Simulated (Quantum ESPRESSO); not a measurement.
# 1T-HfTe2, 2 layers, AA stacking: a series in the field along the normal, part 2 of 4

Wanted: a table for 1T-HfTe2, 2 layers, AA stacking against the field along the normal, and what can be fitted to it.

Quantum ESPRESSO 7.5; plane-wave DFT, PBE, GBRV ultrasoft pseudopotentials.

So far. Step 2 (Relaxing cell and ions of the reference):  The last row is no step: it is a fresh SCF in the final cell with a new plane-wave basis, -2 meV from the row before.

## (3) SCF with pw.x, 0 V/Å

The self-consistent run of this member.

Level of this step: plane-wave DFT, PBE, GBRV ultrasoft pseudopotentials (Quantum ESPRESSO 7.5).

File m0.scf.in:

```
&control
  prefix = 'm0.scf'
  outdir = './out'
  pseudo_dir = './pseudo'
  calculation = 'scf'
  tprnfor = .true.
  tefield = .true.
  dipfield = .true.
/
&system
  ibrav = 0
  nat = 6
  ntyp = 2
  ecutwfc = 40
  ecutrho = 200
  occupations = 'smearing'
  smearing = 'fd'
  degauss = 0.002
  edir = 3
  emaxpos = 0.97
  eopreg = 0.04
  eamp = 0.0
  nbnd = 30
/
&electrons
  conv_thr = 1e-09
  mixing_beta = 0.4
  electron_maxstep = 120
  mixing_mode = 'plain'
/
ATOMIC_SPECIES
  Te  127.6000  te_pbe_v1.uspp.F.UPF
  Hf  178.4900  hf_pbe_v1.uspp.F.UPF
CELL_PARAMETERS angstrom
  3.90923743400000 0.00000000000000 0.00000000000000
  -1.95461871700000 3.38549892800000 0.00000000000000
  0.00000000000000 0.00000000000000 27.78629466000000
ATOMIC_POSITIONS crystal
  Te  0.666666666700 0.333333333300 0.316281089400
  Hf  0.000000000000 0.000000000000 0.380857464200
  Te  0.333333333300 0.666666666700 0.445076125700
  Te  0.666666666700 0.333333333300 0.554923874300
  Hf  0.000000000000 0.000000000000 0.619142535800
  Te  0.333333333300 0.666666666700 0.683718910600
K_POINTS automatic
  6 6 1 0 0 0
```

The run is started by

```bash
> OMP_NUM_THREADS=1 mpirun -n 4 pw.x -nk 2 -in m0.scf.in > m0.scf.out
```

The log of the run:

```text
[banner, memory and clock lines left out]
Program PWSCF v.7.5 starts
[citation notice left out]

[...]
bravais-lattice index     =            0
     lattice parameter (alat)  =       7.3874  a.u.
     unit-cell volume          =    2481.6582 (a.u.)^3
     number of atoms/cell      =            6
     number of atomic types    =            2
     number of electrons       =        48.00
     number of Kohn-Sham states=           30
     kinetic-energy cutoff     =      40.0000  Ry
     charge density cutoff     =     200.0000  Ry
     scf convergence threshold =      1.0E-09
     mixing beta               =       0.4000
     number of iterations used =            8  plain     mixing
     Exchange-correlation= SLA  PW   PBE  PBE
                           (   1   4   3   4   0   0   0)

[...]
PseudoPot. # 1 for Te read from file:
     ./pseudo/te_pbe_v1.uspp.F.UPF
     Pseudo is Ultrasoft + core correction, Zval =  6.0
     Generated by new atomic code, or converted to UPF format
     Using radial grid of  891 points,  5 beta functions with:
                l(1) =   0
                l(2) =   0
                l(3) =   1
                l(4) =   1
                l(5) =   2
     Q(r) pseudized with  6 coefficients,  rinner =    1.800   1.800   1.800
                                                       1.800   1.800

     PseudoPot. # 2 for Hf read from file:
     ./pseudo/hf_pbe_v1.uspp.F.UPF
     Pseudo is Ultrasoft + core correction, Zval = 12.0
     Generated by new atomic code, or converted to UPF format
     Using radial grid of  921 points,  8 beta functions with:
                l(1) =   0
                l(2) =   0
                l(3) =   0
                l(4) =   1
                l(5) =   1
                l(6) =   2
                l(7) =   2
                l(8) =   3
     Q(r) pseudized with  6 coefficients,  rinner =    1.200   1.200   1.200
                                                       1.200   1.200   1.200
                                                       1.200

     atomic species   valence    mass     pseudopotential
     Te                6.00   127.60000     Te( 1.00)
     Hf               12.00   178.49000     Hf( 1.00)

     No symmetry found

[...]
number of k points=    20  Fermi-Dirac smearing, width (Ry)=  0.0020
[...]
Dense  grid:   118569 G-vectors     FFT dimensions: (  36,  36, 240)

     Smooth grid:    84793 G-vectors     FFT dimensions: (  30,  30, 216)

     Check: negative core charge=   -0.000010

     Initial potential from superposition of free atoms

     starting charge      43.9991, renormalised to      48.0000

     negative rho (up, down):  2.379E-01 0.000E+00

     Adding external electric field

     Computed dipole along edir(3) :
        Dipole               -0.0000 Ry au,         -0.0000 Debye
        Dipole field         -0.0000 Ry au,

        Potential amp.        0.0000 Ry
        Total length         50.4081 bohr

     Starting wfcs are   42 randomized atomic wfcs

     per-process dynamical memory:    78.1 Mb

     Self-consistent Calculation

     iteration #  1     ecut=    40.00 Ry     beta= 0.40
     Davidson diagonalization with overlap
     ethr =  1.00E-02,  avg # of iterations =  2.8

     negative rho (up, down):  2.297E-01 0.000E+00

     Adding external electric field

     Computed dipole along edir(3) :
        Dipole               -0.0007 Ry au,         -0.0017 Debye
        Dipole field         -0.0000 Ry au,

        Potential amp.        0.0003 Ry
        Total length         50.4081 bohr

     total energy              =    -424.17176155 Ry
     estimated scf accuracy    <       2.21618602 Ry

     iteration #  2     ecut=    40.00 Ry     beta= 0.40
[...]
negative rho (up, down):  2.277E-01 0.000E+00

[...]
Dipole                0.0126 Ry au,          0.0320 Debye
[...]
total energy              =    -424.16827832 Ry
     estimated scf accuracy    <       0.32484441 Ry

     iteration #  3     ecut=    40.00 Ry     beta= 0.40
[...]
negative rho (up, down):  2.280E-01 0.000E+00

[...]
Dipole               -0.0808 Ry au,         -0.2054 Debye
[...]
total energy              =    -424.23970455 Ry
     estimated scf accuracy    <       0.41687881 Ry

     iteration #  4     ecut=    40.00 Ry     beta= 0.40
[...]
negative rho (up, down):  2.283E-01 0.000E+00

[...]
Dipole                0.2173 Ry au,          0.5523 Debye
[...]
total energy              =    -424.26220946 Ry
     estimated scf accuracy    <       0.21811107 Ry

     iteration #  5     ecut=    40.00 Ry     beta= 0.40
[...]
negative rho (up, down):  2.296E-01 0.000E+00

[...]
Dipole               -0.0088 Ry au,         -0.0225 Debye
[...]
total energy              =    -424.25058496 Ry
     estimated scf accuracy    <       1.07593128 Ry

     iteration #  6     ecut=    40.00 Ry     beta= 0.40
[...]
negative rho (up, down):  2.295E-01 0.000E+00

[...]
Dipole                0.0024 Ry au,          0.0062 Debye
[...]
total energy              =    -424.28620815 Ry
     estimated scf accuracy    <       0.07157699 Ry

[...]
iteration # 16     ecut=    40.00 Ry     beta= 0.40
[...]
negative rho (up, down):  2.302E-01 0.000E+00

[...]
Dipole               -0.0000 Ry au,         -0.0000 Debye
[...]
total energy              =    -424.28491951 Ry
     estimated scf accuracy    <       0.00000008 Ry

     iteration # 17     ecut=    40.00 Ry     beta= 0.40
[...]
negative rho (up, down):  2.302E-01 0.000E+00

[...]
Dipole               -0.0000 Ry au,         -0.0000 Debye
[...]
total energy              =    -424.28491953 Ry
     estimated scf accuracy    <          4.3E-09 Ry

     iteration # 18     ecut=    40.00 Ry     beta= 0.40
[...]
negative rho (up, down):  2.302E-01 0.000E+00

[...]
Dipole                0.0000 Ry au,          0.0000 Debye
[...]
total energy              =    -424.28491953 Ry
     estimated scf accuracy    <          4.0E-09 Ry

     iteration # 19     ecut=    40.00 Ry     beta= 0.40
[...]
negative rho (up, down):  2.302E-01 0.000E+00

[...]
Dipole               -0.0000 Ry au,         -0.0000 Debye
[...]
End of self-consistent calculation

          k = 0.0000 0.0000 0.0000 ( 10671 PWs)   bands (ev):

   -61.3423 -61.3423 -29.9463 -29.9461 -29.9397 -29.9397 -29.9396 -29.9396
   -10.7484 -10.4661  -9.7407  -9.4214  -3.6074  -2.7321  -0.5777  -0.4833
    -0.4833  -0.4376  -0.4376   0.7584   1.8398   1.8398   1.9981   1.9981
     2.3766   2.5084   2.5084   2.5276   2.5276   2.8455

          k = 0.0000 0.1925 0.0000 ( 10647 PWs)   bands (ev):

   -61.3418 -61.3418 -29.9596 -29.9595 -29.9443 -29.9442 -29.9420 -29.9420
   -10.4632 -10.1807  -9.6032  -9.3281  -3.2655  -2.4651  -1.5440  -1.1563
    -0.4528  -0.3642  -0.2416  -0.0308   0.1557   0.8820   0.9609   1.1285
     2.1765   2.3001   3.1654   3.3429   3.4042   3.6491

[...]
the Fermi energy is     1.4959 ev

!    total energy              =    -424.28491953 Ry
     estimated scf accuracy    <          6.1E-10 Ry
     smearing contrib. (-TS)   =      -0.00034722 Ry
     internal energy E=F+TS    =    -424.28457231 Ry

     The total energy is F=E-TS. E is the sum of the following terms:
     one-electron contribution =   -1725.45319718 Ry
     hartree contribution      =     866.29851783 Ry
     xc contribution           =    -209.29132620 Ry
     ewald contribution        =     644.16143324 Ry
     electric field correction =       0.00000000 Ry

     convergence has been achieved in  19 iterations

     negative rho (up, down):  2.302E-01 0.000E+00

     Forces acting on atoms (cartesian axes, Ry/au):

     atom    1 type  1   force =    -0.00000001   -0.00000002   -0.00468472
     atom    2 type  2   force =     0.00000001   -0.00000000   -0.00149590
     atom    3 type  1   force =    -0.00000002    0.00000002   -0.00146316
     atom    4 type  1   force =     0.00000002   -0.00000000    0.00146196
     atom    5 type  2   force =     0.00000004    0.00000002    0.00149784
     atom    6 type  1   force =    -0.00000003   -0.00000002    0.00468398

     Total force =     0.007256     Total SCF correction =     0.000068

[...]
```

Run time: 62 s. Hardware: 4 MPI ranks of Arm Neoverse V2, shared host; peak memory 1.1 GiB.

Numbers from this step:

```
free energy                          : -5772.6904 eV
energy at zero smearing              : -5772.6880 eV
Fermi energy                         : 1.496 eV
dipole along the normal              : 0 e·Å
valence top, on the run's zero       : 1.998 eV
conduction bottom, on the run's zero : 1.391 eV
```

By band count these two levels touch or overlap: there is no gap, and they are no band edges.

## (4) Potential by pp.x, 0 V/Å

plot_num = 11 writes the bare and Hartree potential, from which vacuum levels or, in a crystal, the mean potential are read.

File m0.pot.in:

```
&inputpp
  prefix = 'm0.scf'
  outdir = './out'
  filplot = 'm0.pot.dat'
  plot_num = 11
/
```

The run is started by

```bash
> OMP_NUM_THREADS=1 mpirun -n 4 pp.x -in m0.pot.in > m0.pot.out
```

The log of the run:

```text
[banner, memory and clock lines left out]
Program POST-PROC v.7.5 starts

          URL

     ./out/m0.scf.save/

     IMPORTANT: XC functional enforced from input :
     Exchange-correlation= PBE
                           (   1   4   3   4   0   0   0)
     Any further DFT definition will be discarded
     Please, verify this is what you really want

     Check: negative core charge=   -0.000010

     negative rho (up, down):  2.302E-01 0.000E+00

     Adding external electric field

     Computed dipole along edir(3) :
        Dipole               -0.0000 Ry au,         -0.0000 Debye
        Dipole field         -0.0000 Ry au,

        Potential amp.        0.0000 Ry
        Total length         50.4081 bohr

     Calling punch_plot, plot_num =  11

     Adding external electric field

     Computed dipole along edir(3) :
        Dipole               -0.0000 Ry au,         -0.0000 Debye
        Dipole field         -0.0000 Ry au,

        Potential amp.        0.0000 Ry
        Total length         50.4081 bohr

     Writing data to file  m0.pot.dat
     Message from routine chdens:
     namelist plot not found or invalid, exiting
```

Elapsed: 1.2 s, on 4 MPI ranks; peak memory 0.22 GiB; 4.3 s of CPU time.

Numbers from this step:

- work function of the upper face: 4.759 eV
- slope of the potential above: 8.83e-5 eV/Å
- upper vacuum line continued to the top atoms, over the Fermi level: 4.758 eV
- work function of the lower face: 4.759 eV
- slope of the potential below: -6.92e-5 eV/Å
- lower vacuum line continued to the bottom atoms, over the Fermi level: 4.758 eV

The potential energy, planar mean oscillates, so the rows of the table below give means over windows of 1 Å about each position, cut where the curve ends. Its maxima inside the range that stand out by 2 % of the span (Å: eV): 8.8: 18.6, 12.4: 18.5, 13.9: 3.24, 15.4: 18.5, 19.0: 18.6. Its minima: 7.9: 1.58, 11.0: -4.97, 13.3: 1.36, 14.5: 1.36, 16.8: -4.97, 19.9: 1.58.

Electrostatic potential energy of an electron, with the sawtooth; zero at the Fermi level. Potential energy, planar mean against z; means over each step:

```csv
z (Å),"potential energy, planar mean (eV)"
0,4.76
1,4.76
2,4.76
3,4.76
4,4.76
5,4.76
6,4.73
7,4.27
8,5.45
9,13.2
10,-3.88
11,-4.53
12,10.3
13,7.38
14,2.65
15,10.9
16,5.64
17,-4.76
18,-1.91
19,14.9
20,3.59
21,4.49
22,4.74
23,4.76
24,4.76
25,4.76
26,4.76
27,4.76
```

(Continued in part 3 of 4.)

[Logs are printed without paths, hosts, clocks, repeated set-up lines and the standing remarks that a program may print on its own settings, such as how far it seeks lower states.]

[Hosts, paths, dates, database ids (printed as entryN), source tags and the programs' standing remarks are cut or masked in the printed files.]

[Maps of the electrostatic potential energy from the unnamed code leave out the sawtooth potential of an applied field or a dipole correction, so their vacuum need not be flat; planar profiles and work functions include it.]
